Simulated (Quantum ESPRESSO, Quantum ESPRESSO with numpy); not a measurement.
# InGa3P4 (ordered alloy, x = 0.75, cubic ordering, run in its primitive cell, cell built by hand): band edges, effective masses and transport, part 7 of 7

Aim: where do the bands of InGa3P4 (ordered alloy, x = 0.75, cubic ordering, run in its primitive cell, cell built by hand) have their extrema, how heavy are electrons and holes, and what Seebeck coefficient follows?

Quantum ESPRESSO 7.5; DFT PBEsol, scalar-relativistic, plane waves, GBRV ultrasoft pseudopotentials.

So far. Step 6 (Bands along a path): The path shows a direct gap of 1.19 eV (valence top at Γ, conduction bottom at Γ). Step 7 (Effective masses): The refined gap is 1.186 eV, within a few meV of the value on the ground-state mesh. The valence top is threefold here, which spin–orbit coupling would split.

The structure was built from a prototype and need not be the compound's stable phase.

### Step 8. Boltzmann transport at constant relaxation time

Boltzmann transport with one relaxation time: doping only moves the chemical potential, and τ drops out of the Seebeck and Hall coefficients.

This step: DFT PBEsol, scalar-relativistic, plane waves, GBRV ultrasoft pseudopotentials (Quantum ESPRESSO with numpy post-processing).

This step gave:

- hole density-of-states mass at 300 K: 1.28 m_e, all valleys
- electron density-of-states mass at 300 K: 0.108 m_e, all valleys; rough where light
- gap used: 1.186 eV

Rigid bands, constant relaxation time; rows that the mesh does not resolve are left out; x, y and z agree. Transport, by row, the first 40 of 47 rows:

```
T (K)  doping (cm^-3, + holes)  mu - E_VBM (eV)  S x (uV/K)  sigma/tau x (1/(Ω m s))  kappa_e/tau x (W/(m K s))  S² sigma/tau x (W/(m K² s))  R_H, B along z (cm³/C)  Lorenz number (1e-8 V²/K²)  conductivity mass (m_e)  minority/majority carriers  mean S with tau ~ 1/DOS (uV/K)
  300                 -1.00e21            1.656       -51.8                  7.08e19                    5.00e14                      1.90e11                -0.00668                        2.35                    0.398                    5.60e-30                           -17.1
  300                 -3.00e20            1.542       -91.2                  2.33e19                    1.78e14                      1.94e11                 -0.0232                        2.55                    0.363                    1.50e-27                            -4.3
  300                 -1.00e20            1.463       -92.3                  8.86e18                    7.95e13                      7.54e10                 -0.0678                        2.99                    0.318                    9.70e-26                            21.2
  300                 -3.00e19            1.382         -88                  3.48e18                    3.18e13                      2.69e10                  -0.215                        3.05                    0.243                    7.30e-24                            31.8
  300                 -1.00e19            1.309       -87.7                  1.59e18                    1.26e13                      1.22e10                  -0.646                        2.64                    0.177                    3.80e-22                             -19
  300                 -1.00e18            1.198      -213.5                  2.18e17                    1.29e12                       9.96e9                   -6.42                        1.97                    0.129                    2.70e-19                          -139.4
  300                 -1.00e17            1.131      -401.7                  2.28e16                    1.28e11                       3.69e9                     -64                        1.87                    0.123                    3.70e-17                          -327.3
  300                  1.00e17           0.1524       754.3                  5.80e15                    3.17e10                       3.30e9                    71.6                        1.82                    0.486                    3.80e-17                           680.7
  300                  1.00e18           0.0928       556.1                  5.80e16                    3.16e11                      1.79e10                    7.15                        1.82                    0.486                    3.80e-19                           483.1
  300                  3.00e18            0.064       461.9                  1.74e17                    9.48e11                      3.71e10                    2.38                        1.82                    0.486                    4.20e-20                           390.2
  300                  1.00e19           0.0317       359.5                  5.78e17                    3.15e12                      7.47e10                   0.706                        1.82                    0.488                    3.60e-21                           292.4
  300                  3.00e19          1.00e-4       268.1                  1.73e18                    9.45e12                      1.24e11                    0.23                        1.83                     0.49                    3.50e-22                           211.9
  300                  1.00e20          -0.0423         172                  5.71e18                    3.28e13                      1.69e11                  0.0654                        1.92                    0.493                    2.00e-23                           135.2
  300                  3.00e20          -0.1031        98.2                  1.70e19                    1.11e14                      1.63e11                  0.0201                        2.19                    0.499                    6.50e-25                            66.4
  300                  1.00e21           -0.228        48.9                  5.56e19                    3.84e14                      1.33e11                 0.00564                         2.3                    0.507                    1.60e-27                            36.6
  600                 -1.00e21             1.64      -101.7                  6.84e19                    9.38e14                      7.07e11                -0.00664                        2.29                    0.412                    2.10e-15                           -31.4
  600                 -3.00e20            1.512        -154                  2.27e19                    3.51e14                      5.39e11                 -0.0229                        2.57                    0.372                    8.30e-14                               7
  600                 -1.00e20             1.42      -184.8                  8.52e18                    1.67e14                      2.91e11                 -0.0695                        3.27                    0.331                    1.50e-12                              22
  600                 -3.00e19            1.329      -203.8                  3.11e18                    7.23e13                      1.29e11                  -0.237                        3.87                    0.271                    2.80e-11                           -20.3
  600                 -1.00e19            1.253      -233.1                  1.25e18                    2.91e13                      6.80e10                  -0.727                        3.88                    0.225                    3.70e-10                           -85.2
  600                 -3.00e18            1.178      -299.2                  4.25e17                    9.36e12                      3.81e10                   -2.43                        3.67                    0.199                     5.30e-9                          -169.4
  600                 -1.00e18            1.117      -380.7                  1.49e17                    3.17e12                      2.15e10                   -7.29                        3.56                     0.19                     5.20e-8                          -253.2
  600                 -1.00e17           0.9951      -572.7                  1.52e16                    3.20e11                       4.99e9                   -72.9                         3.5                    0.185                     5.50e-6                          -440.7
  600                  1.00e17           0.3685       842.6                  5.67e15                    6.23e10                       4.02e9                    62.8                        1.83                    0.497                     5.50e-6                             789
  600                  1.00e18           0.2493       644.3                  5.66e16                    6.20e11                      2.35e10                    6.28                        1.82                    0.497                     5.50e-8                             592
  600                  3.00e18           0.1923       549.7                  1.70e17                    1.86e12                      5.14e10                    2.09                        1.83                    0.497                     6.10e-9                           497.7
  600                  1.00e19           0.1292       446.3                  5.66e17                    6.22e12                      1.13e11                   0.626                        1.83                    0.498                    5.40e-10                           394.9
  600                  3.00e19             0.07       352.7                  1.70e18                    1.88e13                      2.11e11                   0.207                        1.84                    0.498                    5.70e-11                           302.9
  600                  1.00e20         -7.00e-4       252.3                  5.64e18                    6.37e13                      3.59e11                   0.061                        1.88                      0.5                    4.30e-12                           206.6
  600                  3.00e20          -0.0813       167.2                  1.68e19                    2.00e14                      4.70e11                  0.0196                        1.98                    0.503                    3.00e-13                           127.2
  600                  1.00e21          -0.2197        90.3                  5.50e19                    7.05e14                      4.48e11                 0.00547                        2.14                    0.513                    6.30e-15                            63.1
  900                 -1.00e21            1.615      -141.5                  6.64e19                    1.30e15                      1.33e12                -0.00651                        2.18                    0.424                    2.20e-10                             -35
  900                 -3.00e20            1.468      -206.2                  2.18e19                    4.90e14                      9.26e11                 -0.0227                         2.5                    0.388                     4.90e-9                            -3.9
  900                 -1.00e20            1.357      -259.4                  7.95e18                    2.20e14                      5.35e11                 -0.0706                        3.07                    0.354                     6.10e-8                           -25.7
  900                 -3.00e19            1.248      -317.8                  2.66e18                    8.75e13                      2.69e11                  -0.247                        3.65                    0.318                     8.30e-7                           -92.1
  900                 -1.00e19            1.156      -384.7                  9.54e17                    3.37e13                      1.41e11                  -0.765                        3.93                    0.296                     8.20e-6                          -169.2
  900                 -3.00e18            1.059      -474.5                  2.97e17                    1.09e13                      6.69e10                   -2.59                        4.06                    0.284                     9.60e-5                          -265.5
  900                 -1.00e18           0.9726      -563.7                  1.00e17                    3.83e12                      3.19e10                   -7.79                        4.24                    0.281                     8.70e-4                          -356.9
  900                 -1.00e17           0.7995      -679.8                  1.14e16                    1.77e12                       5.25e9                   -65.5                        17.3                        -                       0.075                          -537.4
  900                  1.00e17           0.5988       664.3                  6.85e15                    2.39e12                       3.02e9                    28.2                        38.9                        -                       0.075                          -365.5
```

Mean of the diagonal. Seebeck coefficient against p-type doping:

```
p-type doping (cm^-3)  300 K (μV/K)  600 K (μV/K)  900 K (μV/K)
               1.0e17           754           843           664
               1.0e18           556           644           694
               3.0e18           462           550           602
               1.0e19           360           446           498
               3.0e19           268           353           404
               1.0e20           172           252           303
               3.0e20          98.2           167           213
               1.0e21          48.9          90.3           127
```

The density of states has structure finer than the step of the table below, so its rows give means over 0.1 eV, whole bins alone (the curve runs from -1.5 to 2.68 eV). Peaks (eV: height): -1.42: 5.90, -0.96: 6.22, 2.60: 6.79.

The density of states by energy, zero at the valence-band maximum; means over each step:

```
energy (eV)  density of states (states/eV/cell)
       -1.4                                5.30
       -1.3                                4.20
       -1.2                                4.02
       -1.1                                3.79
       -1.0                                4.93
       -0.9                                5.26
       -0.8                                3.17
       -0.7                                2.38
       -0.6                                2.28
       -0.5                                2.07
       -0.4                                1.63
       -0.3                                1.28
       -0.2                                1.11
       -0.1                               0.696
        0.0                               0.147
        0.1                                   0
        0.2                                   0
        0.3                                   0
        0.4                                   0
        0.5                                   0
        0.6                                   0
        0.7                                   0
        0.8                                   0
        0.9                                   0
        1.0                                   0
        1.1                                   0
        1.2                             0.00440
        1.3                              0.0216
        1.4                              0.0920
        1.5                               0.381
        1.6                                1.05
        1.7                                1.75
        1.8                                2.42
        1.9                                2.63
        2.0                                2.92
        2.1                                3.41
        2.2                                3.98
        2.3                                4.34
        2.4                                4.87
        2.5                                5.69
        2.6                                6.48
```

The hot, lightly doped rows show conduction by both carriers. Its onset is set by the gap, which a semilocal level does not get right.

Settings: bands on 10×10×10 points, 416 star functions (5 a point), sums on 70×70×70; no shift of the gap.

The thermal density-of-states mass of electrons, 0.11 mₑ, agrees with 0.12 mₑ from the curvature and the valley count.

### Step 9. Results

- gap: 1.186 eV, direct
- valence-band maximum: Γ
- conduction-band minimum: Γ
- electron masses (mₑ): 0.122, 0.122, 0.122
- hole masses along [100], from the top branch down (mₑ): 0.444, 0.444, 0.0944
- hole masses along [111], from the top branch down (mₑ): 1.05, 1.05, 0.0758
- Seebeck coefficient at 300 K, n-type 1e19 cm⁻³ (x, y, z): -88, -88, -88 µV/K
- Seebeck coefficient at 300 K, p-type 1e19 cm⁻³ (x, y, z): 360, 360, 360 µV/K

What this shows: InGa3P4 (ordered alloy, x = 0.75, cubic ordering, run in its primitive cell, cell built by hand) has a direct gap of 1.19 eV at this level, from Γ to Γ, with conductivity masses of 0.12 mₑ (from the curvature) for electrons and 0.49 mₑ (thermal average) for holes. The conduction valley is nearly isotropic. A second conduction valley lies only 0.196 eV higher and fills at high doping or temperature. The valence top is 3-fold degenerate, so holes have several branches whose masses depend on direction. Spin–orbit coupling, left out here, would split a branch off, which lowers the hole density of states and the p-type Seebeck coefficient. At 1e20 cm⁻³ and 300 K the power factor over τ is larger for holes, by a factor of 2.2; equal relaxation times are assumed, which favours heavy bands. In a two-band k·p picture mₑ/m* = 1 + E_P/E_g, which gives a Kane energy of 9 eV: the mass scales with the gap, so a level that opens the gap makes the electrons heavier. Between 1e17 and 1e18 cm⁻³ the Seebeck coefficient of holes falls by 198 µV/K, the (k/e) ln 10 = 198 µV/K a decade of a non-degenerate gas. Semilocal functionals usually give gaps that are too small, and light masses that are too light along with them. Spin–orbit coupling is left out, which can shift and split bands of the heavier elements. One small ordered cell stands for the alloy; a random alloy has other splittings and another bowing.

Measured cost of this study's runs, whether or not they are used above (Quantum ESPRESSO's pw.x, PBEsol, InGa3P4, 8 atoms, cutoff 45 Ry), all on 4 MPI ranks of Intel Xeon Platinum 8488C (Sapphire Rapids), shared host:

| run | k-mesh | dense mesh | runs | wall time |
| --- | --- | --- | --- | --- |
| SCF | 4×4×4 | – | 2 | 42 to 43 s each |
| cell relaxation | 4×4×4 | – | 1 | 4.4 min |
| states at fixed density | 10×10×10 | 10×10×10 | 1 | 91 s |
| bands at fixed density | – | – | 2 | 1.9 to 7.3 min each |

Each time is that of one step. Some steps read the files of earlier runs, which need not all be listed here.

[Launcher and loader lines and one remark on files are left out of these logs.]

[Logs are printed without paths, hosts, clocks, repeated set-up lines and the standing remarks that a program may print on its own settings, such as how far it seeks lower states.]

[Hosts, paths, dates, database ids (printed as entryN), source tags and the programs' standing remarks are cut or masked in the printed files.]
